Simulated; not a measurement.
# SnSe2/MgBr2: band offsets and transmission through a thin layer, part 2 of 5

Wanted: offsets, T(E) and decay with thickness for SnSe2/MgBr2. The lead is SnSe2 1T layers and the layer set into it MgBr2 1T layers, on a common net of side 3.84 Å (+0.0 % and +0.3 % against typed lattice constants near PBE's). Layer spacings come from each crystal relaxed along the normal on that net, and the joins take the mean spacing. The first steps treat the bulk crystals alone. r2SCAN has lattice constants of its own, so the true strain differs.

r2SCAN+D3(BJ) DFT, plane waves, PAW files (the session's first sound run).

So far. Step 3 (The bulk crystal and its band edges, strain 0, crystal …): The searched edges give 0.890 eV, under the 1.04 eV of the mesh, which misses an edge.

## 4. Relaxing along the normal, strain 0.0026, crystal MgBr2 1T layers

This step: r2SCAN+D3(BJ) DFT, plane waves, PAW files.

System of this step: MgBr2. It takes space group P-3m1 (No. 164, trigonal). Conventional cell: a = 3.840 Å, b = 3.840 Å, c = 6.260 Å, α = 90.00°, β = 90.00°, γ = 120.00°. Nearest to Br lie 3 Mg at 2.68 Å. Nearest to Mg lie 6 Br at 2.68 Å. Farther neighbours and most contacts between anions are not listed.

The crystal is held to the common net and relaxed along the normal.

input.yaml

```yaml
crystal:
  lattice:
    - [3.84, 0.0, 0.0]
    - [-1.92, 3.3255375505, 0.0]
    - [0.0, 0.0, 6.26]
  atoms:
    - { symbol: Br, position: [0.3333333333, 0.6666666667, 0.0] }
    - { symbol: Mg, position: [0.0, 0.0, 0.2396166134] }
    - { symbol: Br, position: [0.6666666667, 0.3333333333, 0.4792332268] }
kpoints:
  mp_grid: { grid: [8, 8, 4] }
scf:
  occupations: { method: fixed }
  max_iter: 120
hamiltonian:
  xc: r2scan
  dispersion: d3bj
output: {}
relax:
  f_tol: 0.01
  max_steps: 40
  cell: { fix: [a, b, angles] }
```

Run with:

```
> dft run input.yaml --threads 4 --pin off --max-ram 10240MiB --backend cpu --events-out ev --progress --plain --runs-dir out
```

Numbers of over 12 decimals in the logs are rounded to 6 here.

What it wrote:

```text
[...]
Crystal: 3 atoms, lattice volume = 79.941 Å³
Basis set: ecut = 500 eV, 1985 PW (Γ), exchange–correlation on 120×120×192 points (64 copies of the dense FFT grid, shifted against one another)
Bands: 16, of which v1, the nominal top of the filled ones, is band 12 counted from 1 (11 counted from 0)
Symmetry: 12 space group operations
[...]
k-points: 35 of 256
[...]
SCF iter   1: F=—  HF=-7517.592610 eV  |F-HF|=—  |Δ(HF+E_count)|=         —  Δρ=4.57e-3  dr2=1.86e-2  dr2_τ=7.33e-3  ethr=1.77e-3  ⟨swp⟩=5.8  Hψ=2832  notcnv=0  defer=66
[...]
SCF iter   6: F=-7517.627562 eV  HF=-7517.627562 eV  |F-HF|=5.24e-9  |Δ(HF+E_count)|=   1.83e-7  Δρ=3.16e-6  dr2=6.61e-9  dr2_τ=2.73e-10  ethr=4.17e-10  ⟨swp⟩=5.0  Hψ=2171  notcnv=0
SCF 1 converged in 6 iterations: F = -7517.627562 eV  dr2 = 6.61e-9
[...]
relax step   1: F+E_penalty+E_count = -7517.62756233 eV  Δ(F+E_penalty+E_count) = +0.000e0 eV  max|allowed force component| = 4.803e-2 eV/Å  Δτ_max = 0.0000 Å  P = -0.339 GPa  Ω = 79.941 Å³  fix = [a, b, alpha, beta, gamma]  reactions: a -0.388, b -0.388 GPa  (6 SCF iters, dr2 threshold 1.00e-7 eV, accepted)
Crystal: 3 atoms, lattice volume = 80.021 Å³
[...]
SCF iter   5: F=-7517.627229 eV  HF=-7517.627229 eV  |F-HF|=1.29e-8  |Δ(HF+E_count)|=   3.70e-7  Δρ=3.64e-6  dr2=8.15e-9  dr2_τ=2.21e-9  ethr=6.04e-10  ⟨swp⟩=5.0  Hψ=2058  notcnv=0
SCF 2 converged in 5 iterations: F = -7517.627229 eV  dr2 = 8.15e-9
relax step   2: F+E_penalty+E_count = -7517.62722905 eV  Δ(F+E_penalty+E_count) = +3.333e-4 eV  max|allowed force component| = 6.701e-2 eV/Å  Δτ_max = 0.0178 Å  P = +0.020 GPa  Ω = 80.021 Å³  energy of the carried Pulay correction = -1.250e-5 eV  fix = [a, b, alpha, beta, gamma]  (5 SCF iters, dr2 threshold 1.45e-7 eV, rejected (line search))
Crystal: 3 atoms, lattice volume = 79.943 Å³
[...]
SCF iter   7: F=-7517.627897 eV  HF=-7517.627897 eV  |F-HF|=7.28e-12  |Δ(HF+E_count)|=  3.61e-10  Δρ=8.64e-8  dr2=4.87e-12  dr2_τ=1.96e-13  ethr=1.00e-12  ⟨swp⟩=7.0  Hψ=2801  notcnv=0
SCF 3 converged in 7 iterations: F = -7517.627897 eV  dr2 = 4.87e-12
relax step   3: F+E_penalty+E_count = -7517.62789736 eV  Δ(F+E_penalty+E_count) = -3.350e-4 eV  max|allowed force component| = 3.599e-4 eV/Å  Δτ_max = 0.0070 Å  P = -0.187 GPa  Ω = 79.943 Å³  energy of the carried Pulay correction = -3.242e-7 eV  fix = [a, b, alpha, beta, gamma]  reactions: a -0.275, b -0.275 GPa  (7 SCF iters, accepted)
[...]
SCF iter   1: F=—  HF=-7517.627895 eV  |F-HF|=—  |Δ(HF+E_count)|=         —  Δρ=8.56e-7  dr2=4.04e-10  dr2_τ=3.87e-11  ethr=2.20e-7  ⟨swp⟩=3.2  Hψ=4373  notcnv=0  defer=70
eigensolver tolerance schedule: the retry pair's looser diagonalisation over-reported the residual by 130360.96 of it (diagonalisation noise at an unbounded share of the residual, at the tolerance the schedule requests for it); recorded, not acted on — ethr = c·dr2/N_el stays at c = 1.0e-1
[...]
SCF iter   2: F=—  HF=-7517.627898 eV  |F-HF|=—  |Δ(HF+E_count)|=   2.96e-6  Δρ=4.71e-7  dr2=1.27e-10  dr2_τ=3.29e-11  ethr=1.69e-12  ⟨swp⟩=4.3  Hψ=1657  notcnv=0  defer=70
[...]
SCF iter   4: F=-7517.627898 eV  HF=-7517.627898 eV  |F-HF|=1.82e-12  |Δ(HF+E_count)|=  2.00e-11  Δρ=1.18e-7  dr2=8.99e-12  dr2_τ=8.32e-13  ethr=1.00e-12  ⟨swp⟩=6.0  Hψ=2542  notcnv=0
SCF 4 converged in 4 iterations: F = -7517.627898 eV  dr2 = 8.99e-12
relax step   4: F+E_penalty+E_count = -7517.62789781 eV  Δ(F+E_penalty+E_count) = -4.491e-7 eV  max|allowed force component| = 3.567e-4 eV/Å  Δτ_max = 0.0000 Å  P = -0.187 GPa  Ω = 79.943 Å³  fix = [a, b, alpha, beta, gamma]  reactions: a -0.275, b -0.275 GPa  stress off target by 9.75e-3 GPa on what of the cell is left free  SCF on the basis re-selected at this cell (its energy is not comparable with the rows above)  (4 SCF iters)
[...]
SCF converged after 4 iterations
Free energy (F): -7517.627898 eV
[...]
Internal energy: -7517.627898 eV  (E = F + TS)
E sigma→0 (E₀):  -7517.627898 eV
Fermi energy:    2.356014 eV
[...]
--- Forces (eV/Å), atoms counted from 1 ---
  atom   1  Br     0.00000000     0.00000000     0.00035671
  atom   2  Mg     0.00000000     0.00000000     0.00000000
  atom   3  Br     0.00000000    -0.00000000    -0.00035671
  max |Σ_I F_I| component: 7.40e-32 eV/Å
--- Stress (GPa, compression-positive) ---
       -0.275430       0.000000       0.000000
        0.000000      -0.275430      -0.000000
        0.000000      -0.000000      -0.009752
  P = ⅓ Tr σ = -0.1869 GPa (-1.869 kbar)
--- Relaxed structure (3 steps of the walk, 2 accepted, 1 SCFs on fresh bases) ---
[...]
cell:  # Å, volume = 79.9427 Å³
    - [3.840000, 0, 0]
    - [-1.920000, 3.325538, 0]
    - [0, 0, 6.260162]
  atoms:
    - { symbol: Br, position: [0.333333, 0.666667, 0.00111095] }
    - { symbol: Mg, position: [0, 0, 0.2396166134] }
    - { symbol: Br, position: [0.666667, 0.333333, 0.478122] }
```

The job ended after 5.5 s (4 threads of Arm Neoverse V2, shared host; peak memory 0.56 GiB; 20 s of CPU time).

Step by step:

```
step  energy less that of the first step (eV)  largest force component (eV/Å)  pressure (GPa)  volume (Å³)
   1                                   0.0000                          0.0480           -0.34        79.94
   2                                   0.0003                          0.0670            0.02        80.02
   3                                  -0.0003                          0.0004           -0.19        79.94
  4*                                  -0.0003                          0.0004           -0.19        79.94
```

Relaxation steps marked * repeat the geometry before them on a plane-wave basis chosen anew for their cell, so energy and pressure can jump there. Relaxation step 2 was tried and not accepted.

The run keeps the 12 symmetry operations that it works with, so distortions that break them were not tested.

```
conventional cell, symmetrised  before  after  change
                         a (Å)   3.840  3.840  -0.0 %
                         b (Å)   3.840  3.840  -0.0 %
                         c (Å)   6.260  6.260  +0.0 %
              volume (Å³/atom)   26.65  26.65  +0.0 %
```

The relaxed structure:

```xyz
3
Lattice="3.8400 0.0000 0.0000 -1.9200 3.3255 0.0000 0.0000 0.0000 6.2602" Properties=species:S:1:pos:R:3 pbc="T T T"
Br    0.0000    2.2170    0.0070
Mg    0.0000    0.0000    1.5000
Br    1.9200    1.1085    2.9931
```

Numbers from this step:

- free energy: -7517.6279 eV
- Fermi energy: 2.356 eV
- pressure: -0.1869 GPa

The cell grew by 0.0 % in volume. First to last step the energy falls by 0.000 eV, across changes of basis; the largest move, 0.007 Å, is that of Br3 and 1 other atom alike.

## 5. Band edges, strain 0.0026, crystal MgBr2 1T layers

This step: r2SCAN DFT, plane waves, PAW files.

The band edges of the next crystal.

input.yaml

```yaml
crystal:
  lattice:
    - [3.84, 0.0, 0.0]
    - [-1.92, 3.3255375505, 0.0]
    - [0.0, 0.0, 6.2601622761]
  atoms:
    - { symbol: Br, position: [0.3333333333, 0.6666666667, 0.00111095] }
    - { symbol: Mg, position: [0.0, 0.0, 0.2396166134] }
    - { symbol: Br, position: [0.6666666667, 0.3333333333, 0.4781222768] }
kpoints:
  mp_grid: { grid: [8, 8, 4] }
  band_path: { path: [VBM, CBM], npoints: 24 }
scf:
  occupations: { method: fixed }
  max_iter: 120
hamiltonian:
  xc: r2scan
output:
  eigenvalues: true
checkpoint:
  write: MgBr2.run
  compress: false
  write_wavefunctions: false
```

What it wrote:

```text
[...]
Crystal: 3 atoms, lattice volume = 79.943 Å³
Basis set: ecut = 500 eV, 1985 PW (Γ), exchange–correlation on 120×120×192 points (64 copies of the dense FFT grid, shifted against one another)
Bands: 16, of which v1, the nominal top of the filled ones, is band 12 counted from 1 (11 counted from 0)
Symmetry: 12 space group operations
[...]
k-points: 35 of 256
[...]
SCF iter   1: F=—  HF=-7517.227972 eV  |F-HF|=—  |Δ(HF+E_count)|=         —  Δρ=4.56e-3  dr2=1.83e-2  dr2_τ=7.41e-3  ethr=1.77e-3  ⟨swp⟩=5.8  Hψ=2843  notcnv=0  defer=66
[...]
SCF iter   6: F=-7517.263437 eV  HF=-7517.263437 eV  |F-HF|=5.28e-9  |Δ(HF+E_count)|=   1.85e-7  Δρ=3.12e-6  dr2=6.47e-9  dr2_τ=2.75e-10  ethr=4.17e-10  ⟨swp⟩=6.3  Hψ=2411  notcnv=0
SCF 1 converged in 6 iterations: F = -7517.263437 eV  dr2 = 6.47e-9
[...]
SCF converged after 6 iterations
Free energy (F): -7517.263437 eV
[...]
Internal energy: -7517.263437 eV  (E = F + TS)
E sigma→0 (E₀):  -7517.263437 eV
Fermi energy:    2.356045 eV
[...]
--- Band table (eV; the first three rows and the last of 35) ---
  k-point 0: bands = [... 8 lower, 1.7065, 2.1431, 2.1431, 2.3560, 7.5165, 8.9694, 11.9062, 11.9062]
  k-point 1: bands = [... 8 lower, 1.7429, 1.7688, 2.1043, 2.1043, 8.0771, 9.0184, 11.8032, 11.8032]
  k-point 2: bands = [... 8 lower, 1.7896, 1.7896, 2.0552, 2.0552, 8.7067, 9.0005, 11.7217, 11.7217]
  k-point 34: bands = [... 8 lower, -0.1356, 0.4099, 1.7316, 1.8025, 9.5605, 10.4509, 10.7289, 12.3584]
```

Wall time 3.4 s (4 threads); peak memory 0.49 GiB; 12 s of CPU time.

Numbers from this step:

* free energy: -7517.2634 eV
* gap on the k-mesh: 5.160 eV
* gap on path: 5.160 eV, by band count; negative where bands overlap
* edge places on path: 0, 0 1/A along the path

Levels at VBM (eV): -3.45, -0.65, -0.65, -0.21, -0.21, 0.00, 5.16, 6.61.

The searched edges give 5.16 eV, as on the mesh.

(Continued in part 3 of 5.)

[Logs are printed without paths, hosts, clocks, repeated set-up lines and the standing remarks that a program may print on its own settings, such as how far it seeks lower states.]

[Hosts, paths, dates, database ids (printed as entryN), source tags and the programs' standing remarks are cut or masked in the printed files.]
